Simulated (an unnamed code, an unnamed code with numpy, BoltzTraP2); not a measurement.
# Carriers in Sr2SeO (invented, alpha-NaFeO2 type), part 4 of 4

Aim: where do the bands of Sr2SeO (invented, alpha-NaFeO2 type) have their extrema, how heavy are electrons and holes, and what Seebeck coefficient follows?

unnamed code; DFT PBEsol, scalar-relativistic, plane waves, PAW.

So far, gap on the ground-state mesh (eV): step 2 (a first look on a coarse mesh) 1.99; step 3 (rough relaxation) 1.79; step 4 (relaxation) 1.82; step 5 (tight relaxation) 1.82.

### Step 8. Boltzmann transport at constant relaxation time

The bands are interpolated by star functions and summed on a fine mesh. With rigid bands and one relaxation time τ, the Seebeck coefficient is free of τ and the conductivities scale with it.

This step: DFT PBEsol, scalar-relativistic, plane waves, PAW (unnamed code with numpy post-processing).

Numbers from this step:

```yaml
hole_density_of_states_mass_at_300_k: 1.59 m_e, all valleys
electron_density_of_states_mass_at_300_k: 1.1 m_e, all valleys; rough where light
gap_used: 1.776 eV
```

Rigid bands, constant relaxation time; rows that the mesh does not resolve are left out; y agrees with x. Transport, by row, the first 40 of 48 rows:

```csv
T (K),"doping (cm^-3, + holes)",mu - E_VBM (eV),S x (uV/K),S z (uV/K),sigma/tau x (1/(Ω m s)),sigma/tau z (1/(Ω m s)),kappa_e/tau x (W/(m K s)),kappa_e/tau z (W/(m K s)),S² sigma/tau x (W/(m K² s)),S² sigma/tau z (W/(m K² s)),"R_H, B along z (cm³/C)",Lorenz number (1e-8 V²/K²),conductivity mass (m_e),minority/majority carriers,mean S with tau ~ 1/DOS (uV/K)
300,-1.00e21,2.087,-33.3,-34.9,5.83e19,5.13e19,4.17e14,3.67e14,6.45e10,6.26e10,-0.0053,2.38,0.503,4.30e-37,-18.6
300,-3.00e20,1.917,-71.5,-72.7,1.90e19,1.62e19,1.28e14,1.09e14,9.74e10,8.57e10,-0.0174,2.24,0.467,1.00e-33,-46.9
300,-1.00e20,1.837,-131,-132.2,6.57e18,5.53e18,4.06e13,3.44e13,1.13e11,9.66e10,-0.052,2.06,0.453,6.80e-32,-95.8
300,-3.00e19,1.786,-217.8,-219,2.01e18,1.68e18,1.16e13,9.77e12,9.52e10,8.05e10,-0.173,1.93,0.446,1.70e-30,-175.5
300,-1.00e19,1.751,-307,-308.2,6.73e17,5.62e17,3.78e12,3.19e12,6.34e10,5.34e10,-0.519,1.88,0.443,1.90e-29,-261.9
300,-3.00e18,1.718,-408.8,-410,2.02e17,1.69e17,1.12e12,9.47e11,3.38e10,2.84e10,-1.73,1.86,0.442,2.30e-28,-362.5
300,-1.00e18,1.689,-502.9,-504.1,6.75e16,5.63e16,3.74e11,3.15e11,1.71e10,1.43e10,-5.19,1.85,0.442,2.10e-27,-456.3
300,-1.00e17,1.629,-701,-702.3,6.75e15,5.64e15,3.73e10,3.14e10,3.32e9,2.78e9,-51.9,1.85,0.442,2.10e-25,-654.3
300,1.00e17,0.1607,756.8,741,3.85e15,1.50e15,2.20e10,7.29e9,2.21e9,8.25e8,99.4,1.86,0.918,2.10e-25,697
300,1.00e18,0.1011,558.6,542.8,3.85e16,1.50e16,2.20e11,7.29e10,1.20e10,4.42e9,9.93,1.86,0.919,2.10e-27,498.8
300,3.00e18,0.0723,464.2,448.4,1.16e17,4.50e16,6.61e11,2.19e11,2.49e10,9.04e9,3.31,1.86,0.919,2.30e-28,404.7
300,1.00e19,0.04,361.7,345.8,3.84e17,1.49e17,2.21e12,7.30e11,5.03e10,1.78e10,0.99,1.87,0.921,2.00e-29,302.8
300,3.00e19,0.0083,270.5,254.3,1.15e18,4.40e17,6.71e12,2.19e12,8.41e10,2.84e10,0.328,1.9,0.926,2.00e-30,213
300,1.00e20,-0.0337,177.7,160.7,3.78e18,1.39e18,2.29e13,7.20e12,1.19e11,3.58e10,0.0966,1.98,0.945,1.20e-31,123.7
300,3.00e20,-0.089,108.5,88,1.08e19,3.60e18,7.05e13,1.98e13,1.28e11,2.79e10,0.0317,2.12,1,4.50e-33,58.7
300,1.00e21,-0.1858,60.7,20.8,3.14e19,7.48e18,2.19e14,4.19e13,1.16e11,3.23e9,0.00977,2.27,1.2,3.20e-35,13.8
600,-1.00e21,2.08,-65.4,-68.6,5.76e19,5.09e19,7.76e14,6.96e14,2.46e11,2.39e11,-0.00531,2.26,0.509,5.50e-19,-38.1
600,-3.00e20,1.902,-128.6,-131.1,1.86e19,1.60e19,2.28e14,1.99e14,3.08e11,2.74e11,-0.0175,2.05,0.477,5.80e-17,-91.9
600,-1.00e20,1.806,-206.9,-209.1,6.38e18,5.42e18,7.31e13,6.34e13,2.73e11,2.37e11,-0.0523,1.92,0.465,1.10e-15,-163.8
600,-3.00e19,1.729,-304,-306.2,1.93e18,1.64e18,2.15e13,1.86e13,1.79e11,1.54e11,-0.174,1.86,0.461,1.60e-14,-257.7
600,-1.00e19,1.668,-396.6,-398.8,6.47e17,5.47e17,7.12e12,6.15e12,1.02e11,8.70e10,-0.522,1.84,0.459,1.60e-13,-349.3
600,-3.00e18,1.604,-499.7,-501.9,1.94e17,1.64e17,2.13e12,1.84e12,4.85e10,4.14e10,-1.74,1.84,0.459,1.80e-12,-451.9
600,-1.00e18,1.547,-594.1,-596.3,6.48e16,5.48e16,7.09e11,6.12e11,2.29e10,1.95e10,-5.22,1.84,0.459,1.70e-11,-546.3
600,-1.00e17,1.428,-792.5,-794.7,6.48e15,5.48e15,7.09e10,6.12e10,4.07e9,3.46e9,-52.2,1.84,0.459,1.70e-9,-744.5
600,1.00e17,0.3827,859.1,819.9,3.49e15,1.11e15,3.98e10,7.56e9,2.58e9,7.46e8,98.1,1.8,1.04,1.70e-9,787.2
600,1.00e18,0.2635,660.7,621.5,3.49e16,1.11e16,3.98e11,7.56e10,1.52e10,4.28e9,9.81,1.8,1.04,1.70e-11,588.9
600,3.00e18,0.2065,566.2,527,1.05e17,3.32e16,1.19e12,2.27e11,3.36e10,9.23e9,3.27,1.8,1.05,1.80e-12,494.4
600,1.00e19,0.1436,462.9,423.5,3.49e17,1.10e17,3.98e12,7.53e11,7.47e10,1.98e10,0.981,1.8,1.05,1.60e-13,391.2
600,3.00e19,0.0849,369.5,329.6,1.04e18,3.26e17,1.20e13,2.24e12,1.42e11,3.55e10,0.327,1.81,1.05,1.70e-14,298
600,1.00e20,0.0162,270.3,228.4,3.43e18,1.04e18,3.98e13,7.23e12,2.50e11,5.42e10,0.0978,1.84,1.07,1.40e-15,199.4
600,3.00e20,-0.0575,187.1,139.7,9.91e18,2.75e18,1.19e14,1.97e13,3.47e11,5.36e10,0.0326,1.9,1.12,1.10e-16,117.7
600,1.00e21,-0.167,113.2,48.4,2.97e19,5.99e18,3.73e14,4.88e13,3.80e11,1.40e10,0.00992,2.03,1.29,4.00e-18,52
900,-1.00e21,2.067,-94.8,-99.8,5.64e19,5.03e19,1.07e15,9.94e14,5.07e11,5.01e11,-0.00534,2.14,0.519,9.20e-13,-57.9
900,-3.00e20,1.874,-171.2,-175.1,1.81e19,1.57e19,3.15e14,2.84e14,5.30e11,4.82e11,-0.0176,1.96,0.489,3.60e-11,-128
900,-1.00e20,1.758,-256.1,-259.8,6.17e18,5.31e18,1.03e14,9.19e13,4.05e11,3.58e11,-0.0527,1.87,0.479,4.90e-10,-209.2
900,-3.00e19,1.653,-356.1,-359.7,1.87e18,1.60e18,3.05e13,2.72e13,2.37e11,2.07e11,-0.175,1.84,0.475,6.40e-9,-307.6
900,-1.00e19,1.564,-449.7,-453.3,6.24e17,5.35e17,1.01e13,9.04e12,1.26e11,1.10e11,-0.526,1.83,0.474,6.00e-8,-400.6
900,-3.00e18,1.469,-553.1,-556.6,1.87e17,1.60e17,3.04e12,2.71e12,5.73e10,4.97e10,-1.75,1.83,0.474,6.80e-7,-503.8
900,-1.00e18,1.384,-647.6,-651.2,6.24e16,5.35e16,1.01e12,9.02e11,2.62e10,2.27e10,-5.26,1.83,0.474,6.10e-6,-598.3
900,-1.00e17,1.205,-845.2,-849.3,6.25e15,5.35e15,1.11e11,9.27e10,4.47e9,3.86e9,-52.5,1.96,0.474,6.10e-4,-796.4
```

Mean of the diagonal. The Seebeck coefficient by p-type doping:

```
p-type doping (cm^-3)  300 K (μV/K)  600 K (μV/K)  900 K (μV/K)
               1.0e17           752           846           896
               1.0e18           553           648           703
               3.0e18           459           553           608
               1.0e19           356           450           505
               3.0e19           265           356           411
               1.0e20           172           256           309
               3.0e20           102           171           219
               1.0e21          47.4          91.6           130
```

Density of states against energy, zero at the valence-band maximum; read off at these points:

```csv
energy (eV),density of states (states/eV/cell)
-1.50,7.46
-1.40,5.94
-1.30,3.97
-1.20,3.54
-1.10,2.39
-1.00,1.98
-0.90,1.92
-0.80,2.11
-0.70,3.05
-0.68,3.06
-0.60,2.84
-0.50,1.87
-0.40,1.59
-0.30,1.42
-0.20,0.941
-0.10,0.483
0.00,0.037
0.10,0
0.20,0
0.30,0
0.40,0
0.50,0
0.60,0
0.70,0
0.80,0
0.90,0
1.00,0
1.10,0
1.20,0
1.30,0
1.40,0
1.50,0
1.60,0
1.70,0
1.80,0.107
1.90,0.266
2.00,0.369
2.10,0.461
2.20,0.556
2.30,0.686
2.40,0.847
2.50,0.995
2.60,1.12
2.70,1.45
2.80,1.94
2.90,2.36
2.96,2.48
3.00,2.16
3.10,1.75
3.20,1.49
```

Settings: bands on 18×18×18 points, 3240 star functions (5 a point), sums on 120×120×120; no shift of the gap.

The thermal density-of-states mass of electrons, 1.1 mₑ, agrees with 1.1 mₑ from the curvature and the valley count.

### Step 9. BoltzTraP2

BoltzTraP2 reads the same dense bands, as an independent check.

This step: DFT PBEsol, scalar-relativistic, plane waves, PAW; rigid bands, constant relaxation time (BoltzTraP2 26.3.1).

Run with:

```sh
$ btp2 -vv -n 2 interpolate -m 10 -e -0.1 -E 0.1 boltztrap.boltztrap
$ btp2 -vv -n 2 integrate interpolation.bt2 300:801:250
```

Numbers of over 12 decimals in the logs are rounded to 6 here.

Log:

```text
[... loader messages cut ...]
INFO    │ successfully loaded a VASP calculation
INFO    │ Fermi energy: 0.333890
INFO    │ Number of independent second-order linear response tensors: 2
INFO    │ Nvalence (before BANDANA) = 42.0
INFO    │ BANDANA output
INFO    │ 17 0.222556 0.234831 True
INFO    │ 18 0.225893 0.269704 True
INFO    │ 19 0.238090 0.301260 True
INFO    │ 20 0.242943 0.301260 True
INFO    │ 21 0.366520 0.438523 True
INFO    │ 22 0.423203 0.487908 True
INFO    │ Nvalence (after BANDANA chops off low and high lying bands) = 8.0
INFO    │ there are 580 irreducible k points in the input
INFO    │ 5800 irreducible k points have been requested
INFO    │ 12 unique rotations
INFO    │ 69600 total k points in the sphere
INFO    │ 6049 irreducible k points have been generated
INFO    │ the interpolation took 1.89 s
INFO    │ about to save the results to <dir>
INFO    │ saving the results took 0.186 s
INFO    │ successfully loaded a BT2 calculation
INFO    │ Fermi energy: 0.333890
INFO    │ sucessfully loaded interpolation.bt2
INFO    │ rebuilding the bands took 1.32 s
INFO    │ computing the DOS took 0.748 s
INFO    │ smoothing the DOS took 0.00057 s
INFO    │ Temperatures: [300. 550. 800.]
INFO    │ Fermi level from DFT: 0.333890
INFO    │ Refined Fermi level: 0.333789
INFO    │ Intrinsic chemical potential for each T: [0.33378863 0.33378863 0.33378863]
INFO    │ Chemical potentials: [0.24603578 0.24651012 0.24698446 0.2474588  0.24793314 0.24840748
INFO    │  ...
INFO    │ computing the FD moments took 0.104 s
INFO    │ trace output file: interpolation.trace
INFO    │ conductivity/seebeck output file: interpolation.condtens
INFO    │ Hall coefficient output file: interpolation.halltens
INFO    │ JSON output file: interpolation.btj
```

It took 7.3 s on 2 threads of Arm Neoverse V2, shared host; peak memory 0.89 GiB; 9 s of CPU time.

Resolved: 1.6 or more steps of the interpolation mesh to the thermal or Fermi wavevector, and some 400 points in the thermal shell; interpolated between the rows of .condtens and .halltens to the stated doping; y agrees with x. Transport, by row:

```csv
T (K),"doping (cm^-3, + holes)",mu - E_VBM (eV),S x (uV/K),S z (uV/K),sigma/tau x (1/(Ω m s)),sigma/tau z (1/(Ω m s)),kappa_e/tau x (W/(m K s)),kappa_e/tau z (W/(m K s)),"R_H xyz, B along z (cm³/C)",resolved by the mesh
300,-1.00e21,2.088,-34,-35.5,5.84e19,5.11e19,4.17e14,3.68e14,-0.00529,yes
300,-3.00e20,1.917,-71.2,-71.8,1.90e19,1.62e19,1.28e14,1.09e14,-0.0174,yes
300,-1.00e20,1.838,-131.1,-132.6,6.56e18,5.53e18,4.07e13,3.43e13,-0.0521,yes
300,-3.00e19,1.786,-218.2,-218.3,1.99e18,1.68e18,1.15e13,9.90e12,-0.174,yes
300,-1.00e19,1.751,-307.7,-306.8,6.66e17,5.62e17,3.75e12,3.23e12,-0.525,yes
300,-1.00e18,1.689,-503.7,-502.4,6.65e16,5.63e16,3.70e11,3.19e11,-5.28,yes
300,1.00e18,0.1013,561.6,541,3.79e16,1.50e16,2.14e11,7.44e10,9.89,yes
300,1.00e19,0.0402,364.6,344.4,3.80e17,1.49e17,2.16e12,7.43e11,0.987,yes
300,3.00e19,0.0084,272.9,253.4,1.14e18,4.39e17,6.56e12,2.22e12,0.327,yes
300,1.00e20,-0.0338,178.4,160.7,3.80e18,1.38e18,2.26e13,7.24e12,0.0964,yes
300,3.00e20,-0.0891,107.6,88.6,1.09e19,3.59e18,7.09e13,1.97e13,0.0317,yes
300,1.00e21,-0.1858,61.6,20.8,3.13e19,7.47e18,2.20e14,4.20e13,0.00977,yes
550,-1.00e21,2.082,-60.4,-63.4,5.78e19,5.09e19,7.20e14,6.43e14,-0.0053,yes
550,-3.00e20,1.905,-120.1,-122.2,1.87e19,1.60e19,2.12e14,1.85e14,-0.0175,yes
550,-1.00e20,1.813,-196.7,-198.5,6.40e18,5.44e18,6.78e13,5.86e13,-0.0523,yes
550,-3.00e19,1.74,-293,-294.5,1.94e18,1.64e18,1.99e13,1.72e13,-0.174,yes
550,-1.00e19,1.684,-385.5,-386.8,6.49e17,5.49e17,6.56e12,5.67e12,-0.524,yes
550,-1.00e18,1.572,-582.9,-584.1,6.49e16,5.50e16,6.52e11,5.64e11,-5.24,yes
550,1.00e18,0.2344,647.9,612.2,3.55e16,1.17e16,3.69e11,7.81e10,9.78,yes
550,1.00e19,0.1243,450.1,414.3,3.55e17,1.16e17,3.70e12,7.78e11,0.977,yes
550,3.00e19,0.0701,356.8,320.7,1.06e18,3.44e17,1.11e13,2.31e12,0.325,yes
550,1.00e20,0.0061,257.8,220.2,3.49e18,1.10e18,3.73e13,7.44e12,0.0974,yes
550,3.00e20,-0.0642,175.8,133,1.01e19,2.88e18,1.12e14,2.02e13,0.0325,yes
550,1.00e21,-0.1708,105.3,43.6,3.00e19,6.22e18,3.50e14,4.86e13,0.00991,yes
800,-1.00e21,2.072,-85.5,-89.9,5.68e19,5.05e19,9.82e14,8.96e14,-0.00532,yes
800,-3.00e20,1.885,-158.2,-161.6,1.83e19,1.58e19,2.87e14,2.56e14,-0.0176,yes
800,-1.00e20,1.775,-241.5,-244.5,6.23e18,5.34e18,9.32e13,8.25e13,-0.0526,yes
800,-3.00e19,1.68,-340.9,-343.7,1.89e18,1.61e18,2.76e13,2.44e13,-0.175,yes
800,-1.00e19,1.6,-434.3,-437,6.30e17,5.38e17,9.16e12,8.09e12,-0.526,yes
800,-1.00e18,1.44,-632.1,-634.7,6.31e16,5.39e16,9.12e11,8.05e11,-5.26,yes
800,1.00e18,0.3875,704.9,650.7,3.25e16,8.83e15,4.84e11,6.63e10,9.87,yes
800,1.00e19,0.2281,507,452.4,3.25e17,8.79e16,4.86e12,6.62e11,0.987,yes
800,3.00e19,0.1509,413.1,358.2,9.72e17,2.60e17,1.46e13,1.97e12,0.329,yes
800,1.00e20,0.0629,312.2,255.7,3.20e18,8.34e17,4.84e13,6.41e12,0.0987,yes
800,3.00e20,-0.0262,225.1,164.1,9.33e18,2.23e18,1.44e14,1.79e13,0.0329,yes
800,1.00e21,-0.1491,142.3,67.9,2.85e19,5.13e18,4.59e14,4.90e13,0.00987,yes
```

Where its mesh resolves the carriers it lies within 2 µV/K of the own sums, in the mean over directions.

### Step 10. What came out

| Item | Value |
| --- | --- |
| gap | 1.776 eV, indirect |
| valence-band maximum | Γ |
| conduction-band minimum | F |
| electron masses (mₑ) | 0.285, 0.366, 1.36 |
| electron valleys | 3 |
| hole masses along [100], from the top branch down (mₑ) | 1.16, 0.224 |
| hole masses along [001], from the top branch down (mₑ) | 1.52, 1.52 |
| Seebeck coefficient at 300 K, n-type 1e19 cm⁻³ (x, y, z) | -307, -307, -308 µV/K |
| Seebeck coefficient at 300 K, p-type 1e19 cm⁻³ (x, y, z) | 362, 362, 346 µV/K |

In words: Sr2SeO (invented, alpha-NaFeO2 type) has an indirect gap of 1.78 eV at this level, from Γ to F, with conductivity masses of 0.43 mₑ (from the curvature) for electrons and 0.92 mₑ (thermal average) for holes. The conduction valley is strongly anisotropic: its heaviest mass is 4.8 times its lightest. The valence top is 2-fold degenerate, so holes have several branches whose masses depend on direction. At 1e20 cm⁻³ and 300 K the power factor over τ is larger for electrons, by a factor of 1.2; equal relaxation times are assumed, which favours heavy bands. BoltzTraP2 and the finer own interpolation differ by 0 µV/K in the median over 12 shared points, 1 at most. Between 1e17 and 1e18 cm⁻³ the Seebeck coefficient of holes falls by 198 µV/K, the (k/e) ln 10 = 198 µV/K a decade of a non-degenerate gas. Semilocal functionals usually give gaps that are too small, and light masses that are too light along with them. Spin–orbit coupling is left out, which can shift and split bands of the heavier elements. The structure was built on a prototype and is not known to exist; its stability against other structures was not tested. Heavy hole masses rest on level differences of a few meV, which the changing plane-wave count disturbs at this cutoff; they can be off by a quarter.

[Launcher and loader lines and one remark on files are left out of these logs.]

[Logs are printed without paths, hosts, clocks, repeated set-up lines and the standing remarks that a program may print on its own settings, such as how far it seeks lower states.]

[Hosts, paths, dates, database ids (printed as entryN), source tags and the programs' standing remarks are cut or masked in the printed files.]
